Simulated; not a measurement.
# LiGeF3 (model cell, started as cubic perovskite with Ge in the octahedra), mode at q = (0, 0, -0.5) of 295.6i cm⁻¹, pattern of space group no. 63: energy from the parent against largest atomic shift, fitted and tested on a withheld row

System: LiGeF3 (model cell, started as cubic perovskite with Ge in the octahedra), mode at q = (0, 0, -0.5) of 295.6i cm⁻¹, pattern of space group no. 63, 2 Li, 2 Ge and 6 F in the cell. Cell as run: a = 4.340, b = 4.340, c = 8.680 Å, angles 90.0, 90.0, 90.0°, 10 atoms. From the study “LiGeF3 (model cell, started as cubic perovskite with Ge in the octahedra): following an unstable mode”.

Method: DFT r2SCAN, scalar-relativistic, plane waves, PAW; PAW set soft_1. Settings shared by all rows: cutoff 500 eV. Each path keeps the symmetry of its pattern, so a lower phase may lie along a pattern not tried. The q mesh stands for a supercell only 8.7 Å across, so branches between the solved wavevectors are rough. The starting cell was built on a prototype and not taken from a measurement, so the phase need not exist.

Results; the value marked ? is withheld:

```
largest atomic shift (Å)  energy from the parent (meV/atom)
                       0                                0.0
                    0.04                               -2.0
                    0.08                                  ?
                    0.14                              -21.8
                    0.22                              -42.0
                    0.32                              -45.9
                    0.45                               62.5
```

**Question.** Fit the rows given and predict the energy from the parent at largest atomic shift = 0.08 Å.

**Law.** Measured from the parent, where it is zero, the energy is expanded in even powers of the amplitude, as for a mode whose two signs are alike. In symbols, E = c2 u² + c4 u⁴ + c6 u⁶, with energy from the parent in meV/atom.

**Fit.** Least squares on 5 rows gives c2 = -1259.46, c4 = 8112.46 and c6 = -1821.28.

```
largest atomic shift (Å)  computed     fit  computed − fit
                    0.04      -2.0   -1.99           -0.01
                    0.14     -21.8  -21.58           -0.22
                    0.22     -42.0  -42.16            0.16
                    0.32     -45.9  -45.86           -0.04
                    0.45      62.5   62.50            0.00
```

The quadratic term is negative, so the parent is unstable along this mode; the fit's minimum lies at u = 0.282 Å, 49.8 meV/atom down.

**Prediction.** At largest atomic shift = 0.08 Å the law predicts -7.73 meV/atom. The computed value is -7.9 meV/atom, 0.17 below the prediction. The row lies between fitted rows, so this is an interpolation. The miss is 1.4 times the rms residual of the fit, 0.12.

Measured cost of this study's runs, whether or not they are used above (r2SCAN, LiGeF3, cutoff 500 eV), all on 8 threads of AMD EPYC 7B13 (Zen 3), shared host:

| run | atoms | k-mesh | q-mesh | runs | wall time |
| --- | --- | --- | --- | --- | --- |
| SCF | 5 | 4×4×4 | – | 1 | 1.9 s |
| cell relaxation | 5 | 6×6×6 | – | 3 | 3.6 to 9.8 s each |
| cell relaxation | 5 | 8×8×8 | – | 1 | 2.7 s |
| DFPT phonons | 5 | 8×8×8 | – | 1 | 99 s |
| cell relaxation | 5 | 12×12×12 | – | 5 | 4.5 s to 5 min each |
| DFPT phonons | 5 | 12×12×12 | – | 1 | 3.5 min |
| DFPT phonons | 5 | 12×12×12 | 2×2×2 | 1 | 10 min |
| SCF | 5 | 12×12×12 | – | 22 | 2.4 to 38 s each |
| cell relaxation | 5 | 6×6×4 | – | 1 | 8.5 s |
| DFPT phonons | 5 | 6×6×4 | – | 1 | 2.9 min |
| DFPT phonons | 5 | 6×6×6 | – | 2 | 1.9 to 3.4 min each |
| SCF | 10 | 6×6×4 | – | 7 | 3.4 to 4.1 s each |

[Logs are printed without paths, hosts, clocks, repeated set-up lines and the standing remarks that a program may print on its own settings, such as how far it seeks lower states.]

[Hosts, paths, dates, database ids (printed as entryN), source tags and the programs' standing remarks are cut or masked in the printed files.]
